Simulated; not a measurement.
# The stack of 1T-ZrS2 under 1T-HfS2, upper layer turned by 180° under a gate, part 3 of 4

Aim: charge, voltage and capacitance of the stack of 1T-ZrS2 under 1T-HfS2, upper layer turned by 180° in a field-effect set-up.

Plane-wave DFT, PBEsol-D3(BJ), built-in PAW.

So far, potential beyond the upper barrier and gate, less the barrier, from the Fermi level (eV): step 3 (gated layer, added electrons 0, start network) 5.63; step 4 (gated layer, added electrons 3×10¹³ per cm², start atoms) 3.41.

## Step 8: Gated layer, added electrons 15×10¹³ per cm²

The input, input.yaml:

```yaml
crystal:
  lattice:
    - [3.5786961749, 0.0, 0.0]
    - [-1.7893480874, 3.0992417999, 0.0]
    - [0.0, 0.0, 47.9649228302]
  atoms:
    - { symbol: S, position: [0.6666666667, 0.3333333333, 0.410716808] }
    - { symbol: Zr, position: [0.0, 0.0, 0.4413563824] }
    - { symbol: S, position: [0.3333333333, 0.6666666667, 0.4719384641] }
    - { symbol: S, position: [0.6666666667, 0.3333333333, 0.5288993038] }
    - { symbol: Hf, position: [0.3333333333, 0.6666666667, 0.5590627221] }
    - { symbol: S, position: [0.0, 0.0, 0.589283192] }
  periodic: [true, true, false]
  symmetry: { detect: true }
total_charge: -0.166369
kpoints:
  mp_grid: { grid: [36, 36, 1] }
  band_path:
    path: [[0, 0, 0], [0.5, 0, 0], [0.33333333, 0.33333333, 0], [0, 0, 0]]
    npoints: 16
hamiltonian:
  xc: pbesol
  dispersion: d3bj
scf:
  occupations: { method: fermi_dirac, width: 0.05 }
  convergence: { dr2_threshold: 1.0e-10 }
output:
  forces: true
  eigenvalues: true
  dos: { projected: true, e_range: [-3, 3], de: 0.01 }
  write_potential: true
  write_density: true
  volumetric_format: npy
  elf: true
external_charges:
  - { charge: 0, barrier: 10, axis: 3, height: 30.765, sigma: 0.25 }
  - { charge: 0.166369, axis: 3, height: 32.265, sigma: 0.33 }
```

Command:

```console
$ dft run input.yaml --threads 4 --pin off --max-ram 12288MiB --backend cpu --events-out ev --progress --plain --runs-dir out
```

Numbers of over 12 decimals in the logs are rounded to 6 here.

Log:

```text
[...]
Crystal: 6 atoms, lattice volume = 531.991 Å³
Basis set: ecut = 420 eV, 10211 PW (Γ), exchange–correlation on 48×48×648 points (8 copies of the dense FFT grid, shifted against one another)
Bands: 38, of which v1, the nominal top of the filled ones, is band 31 counted from 1 (30 counted from 0)
Symmetry: 6 space group operations
[...]
k-points: 127 of 1296 (time reversal used)
[...]
--- Band table (eV; the first three rows and the last of 127) ---
  k-point 0: bands = [... 27 lower, -2.3310, -2.3310, -1.9130, -1.9130, -0.2856, -0.2856, -0.2535, -0.2535, ... 3 higher]
  k-point 1: bands = [... 27 lower, -2.3876, -2.3588, -1.9800, -1.9426, -0.2731, -0.2528, -0.2403, -0.2172, ... 3 higher]
  k-point 2: bands = [... 27 lower, -2.4361, -2.4213, -2.1607, -2.0233, -0.2536, -0.2165, -0.1599, -0.1178, ... 3 higher]
  k-point 126: bands = [... 27 lower, -4.1508, -3.8737, -3.6690, -3.6367, 0.5134, 0.5825, 1.1331, 1.2675, ... 3 higher]
[key lines of the parts left out:]
SCF converged after 19 iterations
Free energy (F): -23277.375425 eV
Fermi energy:    -1.089500 eV
```

The job ended after 2.1 min (4 threads of Intel Xeon 6975P-C (Granite Rapids), shared host; peak memory 2.2 GiB; 8.4 min of CPU time).

Running mean over a fixed 2.5 Å (it still follows the layers) of the planar mean; beyond a gate it holds the 10 eV model barrier. Table of electron's electrostatic potential energy less the Fermi level by z:

```csv
z (Å),electron's electrostatic potential energy less the Fermi level (eV)
4,5.50
5,5.50
6,5.50
7,5.50
8,5.50
9,5.50
10,5.50
11,5.50
12,5.50
13,5.50
14,5.50
15,5.50
16,5.49
17,5.44
18,4.26
19,-0.151
20,-6.42
21,-9.42
22,-8.48
23,-2.09
24,0.258
25,-2.29
26,-7.76
27,-8.76
28,-6.22
29,-1.33
30,3.39
31,6.01
32,7.54
33,6.89
34,6.69
35,6.68
36,6.68
37,6.68
38,6.68
39,6.68
40,6.68
41,6.68
42,6.68
43,6.68
44,6.68
```

Against the uncharged case this takes +8.95 V.

## Step 9: Gated layer, added electrons -15×10¹³ per cm²

input.yaml: that of step 8 with these lines changed.

```diff
@@ -14,3 +14,3 @@
   symmetry: { detect: true }
-total_charge: -0.166369
+total_charge: 0.166369
 kpoints:
@@ -36,2 +36,2 @@
   - { charge: 0, barrier: 10, axis: 3, height: 30.765, sigma: 0.25 }
-  - { charge: 0.166369, axis: 3, height: 32.265, sigma: 0.33 }
+  - { charge: -0.166369, axis: 3, height: 32.265, sigma: 0.33 }
```

Log:

```text
[...]
Crystal: 6 atoms, lattice volume = 531.991 Å³
Basis set: ecut = 420 eV, 10211 PW (Γ), exchange–correlation on 48×48×648 points (8 copies of the dense FFT grid, shifted against one another)
Bands: 38, of which v1, the nominal top of the filled ones, is band 31 counted from 1 (30 counted from 0)
Symmetry: 6 space group operations
[...]
k-points: 127 of 1296 (time reversal used)
[...]
k-point 0: bands = [... 27 lower, -10.7205, -10.7205, -10.3523, -10.3523, -9.0718, -9.0718, -8.3744, -8.3744, ... 3 higher]
  k-point 1: bands = [... 27 lower, -10.7509, -10.7255, -10.4198, -10.3802, -9.0561, -9.0364, -8.3629, -8.3398, ... 3 higher]
  k-point 2: bands = [... 27 lower, -10.8336, -10.7237, -10.5868, -10.4576, -9.0253, -8.9385, -8.3450, -8.2429, ... 3 higher]
  k-point 126: bands = [... 27 lower, -12.4571, -12.4262, -12.0738, -11.9832, -8.2034, -7.6905, -7.5438, -7.3943, ... 3 higher]
[key lines of the parts left out:]
SCF converged after 17 iterations
Free energy (F): -23275.476994 eV
Fermi energy:    -10.582063 eV
```

Elapsed: 1.9 min, on 4 threads; peak memory 2.2 GiB; 7.3 min of CPU time.

The density of states has structure finer than the step of the table below, so its rows give means over 0.2 eV, whole bins alone (the curve runs from -3 to 1.99 eV). Peaks (eV: height): -2.65: 14.5, -2.58: 11.5, -2.53: 17.2, -2.31: 19.1, -1.29: 11.4, -1.02: 9.12, -0.02: 8.48.

Table of density of states by energy, zero at the Fermi level; means over each step:

```csv
energy (eV),density of states (states/eV a cell)
-2.8,6.22
-2.6,10.0
-2.4,8.64
-2.2,7.82
-2.0,5.56
-1.8,4.91
-1.6,3.25
-1.4,4.74
-1.2,7.15
-1.0,6.16
-0.8,5.60
-0.6,3.18
-0.4,1.96
-0.2,1.87
0.0,1.64
0.2,0.178
0.4,0
0.6,0
0.8,0.583
1.0,1.11
1.2,1.27
1.4,2.24
1.6,3.49
1.8,3.24
```

Against the uncharged case this takes -9.36 V.

## Step 10: The series together

This step: plane-wave DFT, PBEsol-D3(BJ), built-in PAW; charging by gates.

The potential behind each gate is read from every run and counted from the uncharged case.

Voltage on the gate against the layer's Fermi level, from the uncharged case. Gate voltage against added electrons:

```csv
added electrons (10¹³ per cm²),gate voltage (V)
-15.0,-9.36
-8.0,-5.23
-3.0,-2.25
0.0,0
3.0,2.22
8.0,5.08
15.0,8.95
```

Charge step over voltage step between neighbouring densities. Total capacitance against added electrons:

```csv
added electrons (10¹³ per cm²),total capacitance (µF/cm²)
-11.50,2.71
-5.50,2.69
-1.50,2.14
1.50,2.16
5.50,2.80
11.50,2.90
```

Work function of the face away from the gate. Work function of the far face against added electrons:

```csv
added electrons (1e13 /cm²),work function of the far face (eV)
-15.0,6.17
-8.0,6.25
-3.0,6.27
0.0,5.89
3.0,5.52
8.0,5.50
15.0,5.50
```

By hand: 10¹³ electrons per cm² are 0.001 e/Å², which by Gauss's law end a field of 0.181 V/Å. At 15×10¹³ holes per cm² the field towards a gate is 2.714 V/Å, which over the 4 Å from the outer atoms would drop 10.86 V; the run needs 9.36 V.

## Step 11: Relaxing the charged layer, added electrons -15×10¹³ per cm²

This step: plane-wave DFT, PBEsol-D3(BJ), built-in PAW.

The charged layer is pulled towards the gate and its bonds change, so the atoms are relaxed with one height held.

input.yaml, the sections that differ from step 9:

```yaml
kpoints:
  mp_grid: { grid: [18, 18, 1] }
scf:
  occupations: { method: fermi_dirac, width: 0.05 }
  convergence: { dr2_threshold: 1.0e-09 }
relax:
  f_tol: 0.003
  max_steps: 50
  constraints: [{ site: 3, fix: z }]
output:
  write_potential: true
  write_density: true
  volumetric_format: npy
# crystal, total_charge, hamiltonian, external_charges: as in step 9
```

Log:

```text
[...]
Crystal: 6 atoms, lattice volume = 531.991 Å³
Basis set: ecut = 420 eV, 10211 PW (Γ), exchange–correlation on 48×48×648 points (8 copies of the dense FFT grid, shifted against one another)
Bands: 38, of which v1, the nominal top of the filled ones, is band 31 counted from 1 (30 counted from 0)
Symmetry: 6 space group operations
[...]
k-points: 37 of 324 (time reversal used)
[...]
SCF iter   1: F=—  HF=-23276.921987 eV  |F-HF|=—  |Δ(HF+E_count)|=         —  Δρ=2.39e-2  dr2=4.47e0  ethr=3.10e-3  ⟨swp⟩=17.5  Hψ=11324  notcnv=0  defer=9
[...]
SCF iter  15: F=-23275.476736 eV  HF=-23275.476736 eV  |F-HF|=1.92e-9  |Δ(HF+E_count)|=   8.80e-9  Δρ=1.74e-7  dr2=7.01e-10  ethr=1.62e-12  ⟨swp⟩=13.4  Hψ=12877  notcnv=0
SCF 1 converged in 15 iterations: F = -23275.476736 eV  dr2 = 7.01e-10
[...]
relax step   1: F+E_penalty+E_count = -23275.47673631 eV  Δ(F+E_penalty+E_count) = +0.000e0 eV  max|allowed force component| = 5.661e-1 eV/Å  Δτ_max = 0.0000 Å  (15 SCF iters, accepted)
[...]
SCF iter  13: F=-23275.487080 eV  HF=-23275.487080 eV  |F-HF|=2.67e-9  |Δ(HF+E_count)|=  4.22e-10  Δρ=1.12e-7  dr2=1.72e-10  ethr=1.62e-12  ⟨swp⟩=13.8  Hψ=13305  notcnv=0
SCF 2 converged in 13 iterations: F = -23275.487080 eV  dr2 = 1.72e-10
relax step   2: F+E_penalty+E_count = -23275.48708047 eV  Δ(F+E_penalty+E_count) = -1.034e-2 eV  max|allowed force component| = 1.090e-1 eV/Å  Δτ_max = 0.1089 Å  (13 SCF iters, accepted)
SCF iter   1: F=—  HF=-23275.497220 eV  |F-HF|=—  |Δ(HF+E_count)|=         —  Δρ=2.18e-3  dr2=5.25e-2  ethr=8.14e-4  ⟨swp⟩=5.4  Hψ=3889  notcnv=0  defer=49
[...]
SCF iter  12: F=-23275.489272 eV  HF=-23275.489272 eV  |F-HF|=3.47e-9  |Δ(HF+E_count)|=   2.29e-9  Δρ=1.89e-7  dr2=6.25e-10  ethr=1.62e-12  ⟨swp⟩=11.8  Hψ=14699  notcnv=0
SCF 3 converged in 12 iterations: F = -23275.489272 eV  dr2 = 6.25e-10
relax step   3: F+E_penalty+E_count = -23275.48927227 eV  Δ(F+E_penalty+E_count) = -2.192e-3 eV  max|allowed force component| = 2.460e-2 eV/Å  Δτ_max = 0.0705 Å  (12 SCF iters, accepted)
[...]
relax step   4: F+E_penalty+E_count = -23275.48924358 eV  Δ(F+E_penalty+E_count) = +2.869e-5 eV  max|allowed force component| = 5.576e-2 eV/Å  Δτ_max = 0.0207 Å  (11 SCF iters, rejected (line search))
[...]
relax step   5: F+E_penalty+E_count = -23275.48943019 eV  Δ(F+E_penalty+E_count) = -1.579e-4 eV  max|allowed force component| = 4.268e-3 eV/Å  Δτ_max = 0.0101 Å  (11 SCF iters, accepted)
[...]
relax step   6: F+E_penalty+E_count = -23275.48947400 eV  Δ(F+E_penalty+E_count) = -4.381e-5 eV  max|allowed force component| = 2.730e-3 eV/Å  Δτ_max = 0.0097 Å  (9 SCF iters, accepted)
SCF iter   1: F=—  HF=-23275.489286 eV  |F-HF|=—  |Δ(HF+E_count)|=         —  Δρ=2.94e-5  dr2=1.03e-5  ethr=1.60e-7  ⟨swp⟩=2.6  Hψ=2744  notcnv=0  defer=48
[...]
SCF iter   7: F=-23275.489475 eV  HF=-23275.489475 eV  |F-HF|=2.47e-9  |Δ(HF+E_count)|=  2.11e-10  Δρ=1.62e-7  dr2=5.15e-10  ethr=1.62e-12  ⟨swp⟩=12.5  Hψ=14804  notcnv=0
SCF 7 converged in 7 iterations: F = -23275.489475 eV  dr2 = 5.15e-10
relax step   7: F+E_penalty+E_count = -23275.48947508 eV  Δ(F+E_penalty+E_count) = -1.081e-6 eV  max|allowed force component| = 6.859e-4 eV/Å  Δτ_max = 0.0011 Å  (7 SCF iters, accepted)
[...]
the band table was solved once a step of the walk had ended and its energy, with any forces and stress, was formed, with the checks that follow a solve (10082 applications of the Hamiltonian). They found nothing against the state; the energy, forces and stress were not computed again (output.eigenvalues in the input reference)
SCF converged after 7 iterations
Free energy (F): -23275.489475 eV
[...]
Internal energy: -23275.476871 eV  (E = F + TS)
E sigma→0 (E₀):  -23275.483173 eV
Entropy (-TS):   -0.012604 eV (-2.101 meV/atom)
Fermi energy:    -10.504304 eV
[...]
--- Forces (eV/Å), atoms and charges each counted from 1 ---
  atom   1  S     -0.00000000     0.00000000     0.00054961
  atom   2  Zr     0.00000000    -0.00000000     0.00011838
  atom   3  S      0.00000000    -0.00000000    -0.00064950
  atom   4  S     -0.00000000    -0.00000000     0.17520908
  atom   5  Hf    -0.00000000     0.00000000     0.00062060
  atom   6  S      0.00000000     0.00000000    -0.00068591
  external charge   1     0.00000000     0.00000000     0.05061935
  external charge   2     0.00000000     0.00000000    -0.22578819
  max |Σ_I F_I| component, the external charges' with the atoms': 6.58e-6 eV/Å
--- Band table (eV; the first three rows and the last of 37) ---
  k-point 0: bands = [... 27 lower, -10.6365, -10.6365, -10.2814, -10.2814, -8.9763, -8.9763, -8.2926, -8.2926, ... 3 higher]
  k-point 1: bands = [... 27 lower, -10.7495, -10.6217, -10.5061, -10.3847, -8.9303, -8.8434, -8.2663, -8.1641, ... 3 higher]
  k-point 2: bands = [... 27 lower, -11.1242, -10.9989, -10.6246, -10.5196, -8.9237, -8.5352, -8.3039, -7.8710, ... 3 higher]
  k-point 36: bands = [... 27 lower, -12.3684, -12.3223, -12.0319, -11.8749, -8.1088, -7.5807, -7.4525, -7.3093, ... 3 higher]
--- Relaxed structure (7 steps of the walk, 6 accepted, 0 SCFs on fresh bases) ---
  F+E_penalty+E_count = -23275.48947508 eV   max|allowed force component| = 6.859e-4 eV/Å
  cell:  # Å, volume = 531.9907 Å³
    - [3.578696, -2.8867415378174213e-11, 0.0]
    - [-1.789348, 3.099242, 0.0]
    - [0.0, 0.0, 47.9649228302]
  atoms:
    - { symbol: S, position: [0.666667, 0.333333, 0.411948] }
    - { symbol: Zr, position: [0, 0, 0.442603] }
    - { symbol: S, position: [0.333333, 0.666667, 0.473166] }
    - { symbol: S, position: [0.666667, 0.333333, 0.5288993038] }
    - { symbol: Hf, position: [0.333333, 0.666667, 0.560049] }
    - { symbol: S, position: [0, 0, 0.589733] }
```

The job ended after 2.1 min (4 threads; peak memory 1.3 GiB; 8.3 min of CPU time).

Relaxation path:

```csv
step,energy less that of the first step (eV),largest force component (eV/Å)
1,0.0000,0.5661
2,-0.0103,0.1090
3,-0.0125,0.0246
4,-0.0125,0.0558
5,-0.0127,0.0043
6,-0.0127,0.0027
7,-0.0127,0.0007
```

Relaxation step 4 was tried and not accepted.

The run keeps the 6 symmetry operations that it works with, so distortions that break them were not tested.

The atoms that moved most (Å):

```csv
atom,dx,dy,dz,length
Zr2,0.000,0.000,0.060,0.060
S1,0.000,0.000,0.059,0.059
S3,0.000,0.000,0.059,0.059
Hf5,0.000,0.000,0.047,0.047
S6,0.000,0.000,0.022,0.022
```

Final coordinates:

```xyz
6
Lattice="3.5787 0.0000 0.0000 -1.7893 3.0992 0.0000 0.0000 0.0000 47.9649" Properties=species:S:1:pos:R:3
S     1.7893    1.0331   19.7591
Zr    0.0000    0.0000   21.2294
S     0.0000    2.0662   22.6954
S     1.7893    1.0331   25.3686
Hf    0.0000    2.0662   26.8627
S     0.0000    0.0000   28.2865
```

Numbers from this step:

* energy at zero smearing: -23275.4832 eV
* potential beyond the upper barrier and gate, less the barrier, from the Fermi level: 14.82 eV

The relaxation took 7 steps and lowered the energy by 0.013 eV; the largest force on the free atoms ends at 6.9e-4 eV/Å.

## Step 12: Relaxing the charged layer, added electrons 15×10¹³ per cm²

input.yaml: that of step 11 with these lines changed.

```diff
@@ -14,3 +14,3 @@
   symmetry: { detect: true }
-total_charge: 0.166369
+total_charge: -0.166369
 kpoints:
@@ -29,3 +29,3 @@
   - { charge: 0, barrier: 10, axis: 3, height: 30.765, sigma: 0.25 }
-  - { charge: -0.166369, axis: 3, height: 32.265, sigma: 0.33 }
+  - { charge: 0.166369, axis: 3, height: 32.265, sigma: 0.33 }
 output:
```

Log:

```text
[...]
Crystal: 6 atoms, lattice volume = 531.991 Å³
Basis set: ecut = 420 eV, 10211 PW (Γ), exchange–correlation on 48×48×648 points (8 copies of the dense FFT grid, shifted against one another)
Bands: 38, of which v1, the nominal top of the filled ones, is band 31 counted from 1 (30 counted from 0)
Symmetry: 6 space group operations
[...]
k-points: 37 of 324 (time reversal used)
[...]
SCF iter   1: F=—  HF=-23278.947869 eV  |F-HF|=—  |Δ(HF+E_count)|=         —  Δρ=2.40e-2  dr2=6.01e0  ethr=3.10e-3  ⟨swp⟩=15.7  Hψ=10748  notcnv=0  defer=5
[...]
SCF iter  18: F=-23277.375024 eV  HF=-23277.375024 eV  |F-HF|=3.23e-9  |Δ(HF+E_count)|=   1.59e-8  Δρ=1.32e-7  dr2=1.22e-10  ethr=1.61e-12  ⟨swp⟩=12.1  Hψ=12378  notcnv=0
SCF 1 converged in 18 iterations: F = -23277.375024 eV  dr2 = 1.22e-10
[...]
relax step   1: F+E_penalty+E_count = -23277.37502370 eV  Δ(F+E_penalty+E_count) = +0.000e0 eV  max|allowed force component| = 5.383e-1 eV/Å  Δτ_max = 0.0000 Å  (18 SCF iters, accepted)
[...]
SCF iter  10: F=-23277.380300 eV  HF=-23277.380300 eV  |F-HF|=3.97e-9  |Δ(HF+E_count)|=   1.93e-8  Δρ=2.51e-7  dr2=3.95e-10  ethr=1.61e-12  ⟨swp⟩=12.9  Hψ=13023  notcnv=0
SCF 2 converged in 10 iterations: F = -23277.380300 eV  dr2 = 3.95e-10
relax step   2: F+E_penalty+E_count = -23277.38029953 eV  Δ(F+E_penalty+E_count) = -5.276e-3 eV  max|allowed force component| = 3.444e-1 eV/Å  Δτ_max = 0.0622 Å  (10 SCF iters, accepted)
SCF iter   1: F=—  HF=-23277.387822 eV  |F-HF|=—  |Δ(HF+E_count)|=         —  Δρ=9.24e-4  dr2=1.10e-2  ethr=4.62e-4  ⟨swp⟩=3.8  Hψ=2889  notcnv=0  defer=30
[...]
SCF iter  10: F=-23277.385803 eV  HF=-23277.385803 eV  |F-HF|=2.79e-9  |Δ(HF+E_count)|=   4.38e-9  Δρ=2.40e-7  dr2=2.63e-10  ethr=1.61e-12  ⟨swp⟩=12.6  Hψ=12890  notcnv=0
SCF 3 converged in 10 iterations: F = -23277.385803 eV  dr2 = 2.63e-10
relax step   3: F+E_penalty+E_count = -23277.38580285 eV  Δ(F+E_penalty+E_count) = -5.503e-3 eV  max|allowed force component| = 2.551e-2 eV/Å  Δτ_max = 0.0334 Å  (10 SCF iters, accepted)
[...]
relax step   4: F+E_penalty+E_count = -23277.38581660 eV  Δ(F+E_penalty+E_count) = -1.375e-5 eV  max|allowed force component| = 8.139e-3 eV/Å  Δτ_max = 0.0159 Å  (9 SCF iters, accepted)
SCF iter   1: F=—  HF=-23277.385629 eV  |F-HF|=—  |Δ(HF+E_count)|=         —  Δρ=1.41e-4  dr2=1.09e-4  ethr=1.56e-6  ⟨swp⟩=3.3  Hψ=3151  notcnv=0  defer=30
[...]
SCF iter   8: F=-23277.385842 eV  HF=-23277.385842 eV  |F-HF|=2.09e-9  |Δ(HF+E_count)|=   2.77e-9  Δρ=1.47e-7  dr2=1.35e-10  ethr=1.61e-12  ⟨swp⟩=12.3  Hψ=11886  notcnv=0
SCF 5 converged in 8 iterations: F = -23277.385842 eV  dr2 = 1.35e-10
relax step   5: F+E_penalty+E_count = -23277.38584177 eV  Δ(F+E_penalty+E_count) = -2.517e-5 eV  max|allowed force component| = 1.526e-3 eV/Å  Δτ_max = 0.0054 Å  (8 SCF iters, accepted)
[...]
SCF converged after 8 iterations
Free energy (F): -23277.385842 eV
[...]
Internal energy: -23277.375001 eV  (E = F + TS)
E sigma→0 (E₀):  -23277.380421 eV
Entropy (-TS):   -0.010841 eV (-1.807 meV/atom)
Fermi energy:    -1.154900 eV
[...]
--- Forces (eV/Å), atoms and charges each counted from 1 ---
  atom   1  S     -0.00000000     0.00000000    -0.00152552
  atom   2  Zr     0.00000000     0.00000000    -0.00145359
  atom   3  S      0.00000000    -0.00000000     0.00079951
  atom   4  S      0.00000000    -0.00000000     0.03301607
  atom   5  Hf    -0.00000000    -0.00000000     0.00053991
  atom   6  S      0.00000000     0.00000000    -0.00007276
  external charge   1     0.00000000     0.00000000     0.19439570
  external charge   2     0.00000000     0.00000000    -0.22569471
  max |Σ_I F_I| component, the external charges' with the atoms': 4.62e-6 eV/Å
--- Band table (eV; the first three rows and the last of 37) ---
  k-point 0: bands = [... 27 lower, -2.3729, -2.3729, -1.9903, -1.9903, -0.3588, -0.3588, -0.2928, -0.2928, ... 3 higher]
  k-point 1: bands = [... 27 lower, -2.4959, -2.4768, -2.2382, -2.1001, -0.3202, -0.2666, -0.2303, -0.1632, ... 3 higher]
  k-point 2: bands = [... 27 lower, -2.8238, -2.7177, -2.4072, -2.3441, -0.3533, -0.2904, 0.0734, 0.1444, ... 3 higher]
  k-point 36: bands = [... 27 lower, -4.2311, -3.9512, -3.7495, -3.7153, 0.4954, 0.5106, 1.0612, 1.1675, ... 3 higher]
--- Relaxed structure (5 steps of the walk, 5 accepted, 0 SCFs on fresh bases) ---
  F+E_penalty+E_count = -23277.38584177 eV   max|allowed force component| = 1.526e-3 eV/Å
  cell:  # Å, volume = 531.9907 Å³
    - [3.578696, -2.8867415378174213e-11, 0.0]
    - [-1.789348, 3.099242, 0.0]
    - [0.0, 0.0, 47.9649228302]
  atoms:
    - { symbol: S, position: [0.666667, 0.333333, 0.410916] }
    - { symbol: Zr, position: [0, 0, 0.441521] }
    - { symbol: S, position: [0.333333, 0.666667, 0.472197] }
    - { symbol: S, position: [0.666667, 0.333333, 0.5288993038] }
    - { symbol: Hf, position: [0.333333, 0.666667, 0.558761] }
    - { symbol: S, position: [0, 0, 0.589892] }
```

Elapsed: 100 s, on 4 threads; peak memory 1.3 GiB.

The steps of the relaxation:

```csv
step,energy less that of the first step (eV),largest force component (eV/Å)
1,0.0000,0.5383
2,-0.0053,0.3444
3,-0.0108,0.0255
4,-0.0108,0.0081
5,-0.0108,0.0015
```

Forces are held to the 6 operations that the run works with; a distortion that breaks them can't arise in this run.

The atoms that moved most (Å):

```csv
atom,dx,dy,dz,length
S6,0.000,0.000,0.029,0.029
Hf5,0.000,0.000,-0.014,0.014
S3,0.000,0.000,0.012,0.012
S1,0.000,0.000,0.010,0.010
Zr2,0.000,0.000,0.008,0.008
```

The relaxed structure:

```xyz
6
Lattice="3.5787 0.0000 0.0000 -1.7893 3.0992 0.0000 0.0000 0.0000 47.9649" Properties=species:S:1:pos:R:3
S     1.7893    1.0331   19.7096
Zr    0.0000    0.0000   21.1775
S     0.0000    2.0662   22.6489
S     1.7893    1.0331   25.3686
Hf    0.0000    2.0662   26.8009
S     0.0000    0.0000   28.2941
```

This step gave:

- energy at zero smearing: -23277.3804 eV
- potential beyond the upper barrier and gate, less the barrier, from the Fermi level: -3.168 eV

The relaxation took 5 steps and lowered the energy by 0.011 eV; the largest force on the free atoms ends at 0.0015 eV/Å.

[end of part 3 of 4]

[Logs are printed without paths, hosts, clocks, repeated set-up lines and the standing remarks that a program may print on its own settings, such as how far it seeks lower states.]

[Hosts, paths, dates, database ids (printed as entryN), source tags and the programs' standing remarks are cut or masked in the printed files.]

[Maps of the electrostatic potential energy from the program leave out the sawtooth potential of an applied field or a dipole correction, so their vacuum need not be flat; planar profiles and work functions include it.]
